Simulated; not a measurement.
# Ga2Se3 (alpha (ferroelectric) quintuple layer): band gap by G0W0 on PBE

How far does one-shot GW move the PBE gap of Ga2Se3 (alpha (ferroelectric) quintuple layer)?

Main program and level: unnamed code; PBE, then G0W0 on it, plane waves, PAW.

Report form: the programs' logs are mostly left out.

In doubt: masses and optical values from hybrid runs of this build are listed as unsure (in some of the runs), which bears on the screening that GW takes from such a start.

## 1. Starting point

The cell holds 5 atoms: 3 Se and 2 Ga. Its edges and angles: a = 3.842 Å, b = 3.842 Å, c = 35.900 Å, α = 90.0°, β = 90.0°, γ = 120.0°. Vacuum lies along c.

The structure was relaxed with PBE. The runs that relaxed it are not among those shown. The Coulomb interaction is cut off across the vacuum.

## 2. Bands along the symmetry lines

Levels along a band path and on the mesh show where this functional puts the band edges.

This step: DFT, PBE, plane waves, PAW; PAW set soft_1.

Contents of input.yaml:

```yaml
crystal:
  lattice:
    - [3.8423570834, 0.0, 0.0]
    - [-1.9211785417, 3.3275788446, 0.0]
    - [0.0, 0.0, 35.9]
  atoms:
    - { symbol: Se, position: [0.0, 0.0, 0.5884270315] }
    - { symbol: Ga, position: [0.3333333333, 0.6666666667, 0.556571838] }
    - { symbol: Se, position: [0.3333333333, 0.6666666667, 0.4908311595] }
    - { symbol: Ga, position: [0.6666666667, 0.3333333333, 0.4462090722] }
    - { symbol: Se, position: [0.0, 0.0, 0.4115729685] }
  periodic: [true, true, false]
kpoints:
  mp_grid: { grid: [6, 6, 1] }
  band_path:
    path:
      - [0, 0, 0]
      - [0.5, 0, 0]
      - [0.3333333333333, 0.3333333333333, 0]
      - [0, 0, 0]
    npoints: 10
hamiltonian:
  xc: pbe
  pseudopotentials: { kind: paw, paw: { folder: soft_1 } }
scf:
  occupations: { method: fermi_dirac, width: 0.02 }
  n_extra_bands: 5
output:
  eigenvalues: true
  write_density: true
  write_potential: true
  elf: true
  volumetric_format: npy
```

The run is started by

```bash
$ dft run input.yaml --threads 4 --pin off --max-ram 17510MiB --backend cpu --events-out ev --progress --plain --runs-dir out
```

Wall time 11 s (4 threads of Arm Neoverse V1, shared host); peak memory 0.92 GiB; 44 s of CPU time.

This step gave:

* filled bands: 37
* gap: 0.9283 eV
* valence top at: k = (0.150, 0.000, 0.000)
* conduction bottom at: Γ
* least direct gap: 1.124 eV
* cell height: 35.90 Å
* thickness between outer atoms: 6.349 Å
* ionisation potential (top face): 4.951 eV
* electron affinity (top face): 4.023 eV

Over mesh and path the gap is 0.928 eV, from k = (0.150, 0.000, 0.000) to k = Γ. The least direct gap found is 1.124 eV, at k = Γ. The program's warnings for this run: xc potential rough in thin density.

Electronic bands along the path, in eV, zero at the top of the highest nominally filled band:

```csv
point,band 34,band 35,band 36,band 37,band 38,band 39,band 40,band 41
Γ,-0.37,-0.37,-0.20,-0.20,0.93,1.87,3.67,4.44
halfway,-1.64,-1.47,-0.97,-0.06,1.80,2.41,3.54,4.72
M,-2.20,-2.06,-0.98,-0.27,1.19,1.55,2.91,4.54
halfway,-2.46,-2.28,-1.40,-0.50,1.86,2.26,3.68,4.69
K,-2.68,-2.34,-1.95,-0.46,2.01,2.51,4.17,5.06
halfway,-2.41,-1.20,-0.92,-0.59,2.20,2.87,3.93,4.27
Γ,-0.37,-0.37,-0.20,-0.20,0.93,1.87,3.67,4.44
```

Electrostatic potential energy in the ca plane at fractional y = 0.667, with atoms of Ga and Se within 0.2 Å of it. With pseudopotentials it is smooth inside the atoms' cores, unlike the true potential.

Ten even steps from '0' (-18 eV) to '9' (1 eV), each cell a mean:
```
99999999999999999986555556788898887765567899
99999999999999999986445446789999888764467899
99999999999999999987666556788888877765568899
99999999999999999998777777765678754456678899
99999999999999999999888876300026512214788999
99999999999999999999998874027203159961688999
99999999999999999999998874069602189981578999
99999999999999999999988875015103249941688999
99999999999999999998888877400036511114788999
99999999999999999988777777766678765556678899
```
Columns run along c (16.0 Å, from fractional 0.21 to 0.65 of the cell; values clipped at the 3rd and 97th percentile), rows up along a (3.8 Å). Atoms in or near the plane, at fractional coordinates: Ga at (0.56, 0.33), Se at (0.49, 0.33).

ELF in the ca plane at fractional y = 0.667, with atoms of Ga and Se within 0.2 Å of it. It is the smooth field of the valence electrons, not physical close to the nuclei.

Ten even steps from '0' (0.00) to '9' (0.81), each cell a mean:
```
00000000000000024678887532233321013578887642
00000000000000125789997532111000013578888742
00000000000000024678887432344421113578887531
00000000000000001345665323699874323356654310
00000000000000000012221125999987432233321000
00000000000000000000000026864688420012210000
00000000000000000000000026841388410012210000
00000000000000000000000026975688420022210000
00000000000000000122322125899987432234432100
00000000000000012456665323689864223467665320
```
Columns run along c (16.0 Å, from fractional 0.21 to 0.65 of the cell), rows up along a (3.8 Å). Atoms in or near the plane, at fractional coordinates: Ga at (0.56, 0.33), Se at (0.49, 0.33).

## 3. One-shot GW

G0W0 replaces the xc potential by a self-energy built once from the orbitals of the start. Levels are corrected in the window of bands that the input names, at points of the mesh.

This step: G0W0 on PBE, plane waves, PAW; PAW set soft_1.

input.yaml, the sections that differ from step 2:

```yaml
kpoints:
  mp_grid: { grid: [6, 6, 1] }
scf:
  occupations: { method: fixed }
  convergence: { dr2_threshold: 1.0e-10 }
gw:
  n_empty_bands: 546
  ecut_chi: 65.0
  qp_bands: [v2, c2]
  qp_kpoints: band_edges
  screening: { model: contour_deformation }
# crystal, hamiltonian: as in step 2
# output: removed
```

It took 11 min on 4 threads; peak memory 6.9 GiB; 44 min of CPU time.

Numbers from this step:

* bands summed: 583
* plane waves in the screening matrix: 581
* q-points in the mesh: 36
* G0W0 gap over the corrected points: 1.983 eV
* k of the valence top: 0, 0.1667, 0
* k of the conduction bottom: 0, 0, 0
* starting gap on the mesh: 0.9285 eV
* Z at the valence top: 0.7287
* Z at the conduction bottom: 0.7603
* least direct G0W0 gap over the corrected points: 2.200 eV

Over 5 of 7 irreducible mesh points the G0W0 gap is 1.983 eV, from k = (0.000, 0.167, 0.000) to k = Γ. The PBE gap of this run on the mesh is 0.929 eV. The two states that bound the G0W0 gap lie that far apart at the start, so the correction of the gap is 1.983 − 0.929 = +1.054 eV.

Labels follow the order of the start: v1 is the top filled band, c1 the lowest empty one; levels that stay degenerate share a row, the window can cut a multiplet, doubted levels are not marked in this list, bands outside the window were not corrected, and the list may be a part of the corrected levels. The levels before and after the correction (eV, zero at the valence-band top of each column):

```csv
,conduction bottom,valence top
Kohn-Sham,0.93,0.00
G0W0,1.98,0.00
```

```csv
,level,occupation,energy (eV)
Kohn-Sham,Γ v2-v1,2,-0.195
Kohn-Sham,Γ c1,0,0.929
Kohn-Sham,Γ c2,0,1.868
Kohn-Sham,(0 0.167 0) v2,2,-0.829
Kohn-Sham,(0 0.167 0) v1,2,0.000
Kohn-Sham,(0 0.167 0) c1,0,1.889
Kohn-Sham,(0 0.167 0) c2,0,2.603
G0W0,Γ v2-v1,2,-0.217
G0W0,Γ c1,0,1.983
G0W0,Γ c2,0,2.972
G0W0,(0 0.167 0) v2,2,-0.890
G0W0,(0 0.167 0) v1,2,0.000
G0W0,(0 0.167 0) c1,0,3.014
G0W0,(0 0.167 0) c2,0,3.694
```

The parts of the quasiparticle energy for the two states that bound the G0W0 gap, in eV on the run's own scale (QP = start + Σx + Σc − Vxc, with Σc at the quasiparticle energy):

```csv
edge,k,band,start,Σx,Σc,Vxc,Z,QP
valence top,"(0.000, 0.167, 0.000)",37,−5.495,−17.836,1.784,−15.598,0.729,−5.948
conduction bottom,Γ,38,−4.566,−10.481,−2.881,−13.964,0.760,−3.965
```

## 4. Spin-orbit coupling in PBE

This run has two-component orbitals with spin-orbit coupling.

This step: DFT, PBE with spin-orbit coupling, plane waves, PAW; PAW set soft_1.

Contents of input.yaml:

```yaml
crystal:
  lattice:
    - [3.8423570834, 0.0, 0.0]
    - [-1.9211785417, 3.3275788446, 0.0]
    - [0.0, 0.0, 35.9]
  atoms:
    - { symbol: Se, position: [0.0, 0.0, 0.5884270315] }
    - { symbol: Ga, position: [0.3333333333, 0.6666666667, 0.556571838] }
    - { symbol: Se, position: [0.3333333333, 0.6666666667, 0.4908311595] }
    - { symbol: Ga, position: [0.6666666667, 0.3333333333, 0.4462090722] }
    - { symbol: Se, position: [0.0, 0.0, 0.4115729685] }
  periodic: [true, true, false]
kpoints:
  mp_grid: { grid: [9, 9, 1] }
  band_path:
    path:
      - [0, 0, 0]
      - [0.5, 0, 0]
      - [0.3333333333333, 0.3333333333333, 0]
      - [0, 0, 0]
    npoints: 10
hamiltonian:
  xc: pbe
  pseudopotentials: { kind: paw_fr, paw: { folder: soft_1 } }
scf:
  occupations: { method: fermi_dirac, width: 0.02 }
  n_extra_bands: 10
magnetization:
  noncollinear: true
  spin_orbit: true
output:
  eigenvalues: true
```

Elapsed: 2.1 min, on 4 threads; peak memory 3 GiB.

Numbers from this step:

- filled bands: 74
- gap: 0.9246 eV
- valence top at: k = (0.150, 0.000, 0.000)
- conduction bottom at: Γ
- least direct gap: 0.9970 eV
- cell height: 35.90 Å
- thickness between outer atoms: 6.349 Å
- ionisation potential (top face): 4.946 eV
- electron affinity (top face): 4.021 eV

Over mesh and path the gap is 0.925 eV, from k = (0.150, 0.000, 0.000) to k = Γ. The least direct gap found is 0.997 eV, at k = Γ. On the 9×9×1 mesh alone the same run gives 0.940 eV, so that mesh misses an edge of PBE+SOC: 0.940 − 0.925 = +0.015 eV. PBE+SOC against PBE: 0.925 − 0.928 = −0.003 eV. The runs also differ in mesh (6×6×1 and 9×9×1), so how much of this comes from spin-orbit coupling alone is not known.

## 5. Side by side

Each gap is the least one over the points named; times are wall times on shared hosts, not benchmarks. A G0W0 time includes the run's own self-consistent start. Rows marked * are further runs, not shown as steps, whose inputs differ from the G0W0 step on the same start in the columns given; solver thresholds can differ too.

```csv
level,mesh,"files, cutoff","bands summed, screening",points,gap (eV),valence top,conduction bottom,least direct gap (eV),time
PBE,6×6×1,"soft_1 PAW, 420 eV",-,mesh and path,0.928,"(0.150, 0.000, 0.000)",Γ,1.124,11 s
PBE+SOC,9×9×1,"soft_1 PAW, 420 eV",-,mesh and path,0.925,"(0.150, 0.000, 0.000)",Γ,0.997,2.1 min
G0W0@PBE*,6×6×1,"soft_1 PAW, 420 eV","126, 19.5 eV",5 of 7 irreducible mesh points,1.957,"(0.000, 0.167, 0.000)",Γ,2.185,50 s
G0W0@PBE*,6×6×1,"soft_1 PAW, 420 eV","290, 39 eV",5 of 7 irreducible mesh points,1.932,"(0.000, 0.167, 0.000)",Γ,2.157,2.5 min
G0W0@PBE,6×6×1,"soft_1 PAW, 420 eV","583, 65 eV",5 of 7 irreducible mesh points,1.983,"(0.000, 0.167, 0.000)",Γ,2.200,11 min
G0W0@PBE*,3×3×1,"soft_1 PAW, 420 eV","290, 39 eV",all 3 irreducible mesh points,1.693,"(0.000, 0.333, 0.000)",Γ,1.745,39 s
```

## 6. Outcome

```json
{
  "PBE gap over mesh and path": "0.928 eV, from k = (0.150, 0.000, 0.000) to k = Γ",
  "G0W0@PBE gap over 5 of 7 irreducible mesh points": "1.983 eV, from k = (0.000, 0.167, 0.000) to k = Γ",
  "PBE+SOC gap over mesh and path": "0.925 eV",
  "GW settings": "6×6×1 mesh, 546 empty bands, screening to 65 eV, PAW set soft_1 files",
  "known limits": "finite bands, screening cutoff and k mesh; no spin-orbit coupling in G0W0; d shells not analysed; screening cutoff under 40 eV in some runs; crude mesh"
}
```

In words: Over 5 of 7 irreducible mesh points the G0W0 gap is 1.983 eV, from k = (0.000, 0.167, 0.000) to k = Γ. The PBE gap of this run on the mesh is 0.929 eV. The two states that bound the G0W0 gap lie that far apart at the start, so the correction of the gap is 1.983 − 0.929 = +1.054 eV. The valence state moves by −5.948 − (−5.495) = −0.453 eV and the conduction state by −3.965 − (−4.566) = +0.601 eV, on the run's own scale; with 126 bands the edge states move by +0.040 and +1.069 eV, so the split between the edges depends on the bands and cutoff. Over mesh and path, PBE puts the valence top at k = (0.150, 0.000, 0.000), which is no corrected point. The start's gap on the mesh of the G0W0 run, 0.929 eV, is no wider than the 0.928 eV found there, so it is not shown that this mesh misses an edge. Levels at other points were not corrected, so a lower G0W0 gap elsewhere in the zone is not ruled out. From 126 bands and 19.5 eV to 583 bands and 65 eV the gap moves by 1.983 − 1.957 = +0.026 eV (rung by rung 1.957, 1.932, 1.983 eV); bands and screening cutoff rise together, so their parts are not told apart. The gap turns back along the series (1.957, 1.932, 1.983 eV), so no line is drawn and the limit is not known. With the 3×3×1 mesh in place of the 6×6×1 mesh and all else as in the G0W0@PBE row with 290 bands, the gap differs by 1.693 − 1.932 = −0.239 eV, and that of the start by 1.076 − 0.929 = +0.147 eV; an edge lies at another k point, so this need not be the shift of one pair of states. G0W0 on other starts in this series, not shown as steps and not all at these settings: 2.396 eV on HSE06 (6×6×1, soft_1 PAW, 290 bands, 39 eV). PBE+SOC against PBE: 0.925 − 0.928 = −0.003 eV. The runs also differ in mesh (6×6×1 and 9×9×1), so how much of this comes from spin-orbit coupling alone is not known. What spin-orbit coupling does to the G0W0 levels was not computed, so no sum with the G0W0 gap is formed. The G0W0 runs are scalar-relativistic. One-shot GW is known to converge slowly in bands for compounds with shallow d shells. The cell holds Ga; the filling of the d shell and its place against the gap were not analysed here. G0W0 is shown with one set of atomic data (soft_1 PAW), so the error from the files is not known here. A screening cutoff under 40 eV is crude: G0W0@PBE with 126 bands at 19.5 eV and G0W0@PBE with 290 bands at 39 eV. The 3×3×1 mesh is crude for this cell: the images of its supercell lie only 12 Å apart. Failed or unusable runs on PBE in this series, left out of the table: G0W0@PBE (6×6×1 mesh, soft_1 PAW files, 420 eV, 1003 empty bands) reached its time limit after 25 min.

[Paths, hosts, dates, memory and timing lines, banners, echoed tables and standing remarks are left out of the program output.]

[Logs are printed without paths, hosts, clocks, repeated set-up lines and the standing remarks that a program may print on its own settings, such as how far it seeks lower states.]

[Runs of the session that timed out or met a known fault of the program may be left out.]

[Cells called generated may have been cut or substituted from an entry of the Crystallography Open Database or the Materials Project.]

[Hosts, paths, dates, database ids (printed as entryN), source tags and the programs' standing remarks are cut or masked in the printed files.]
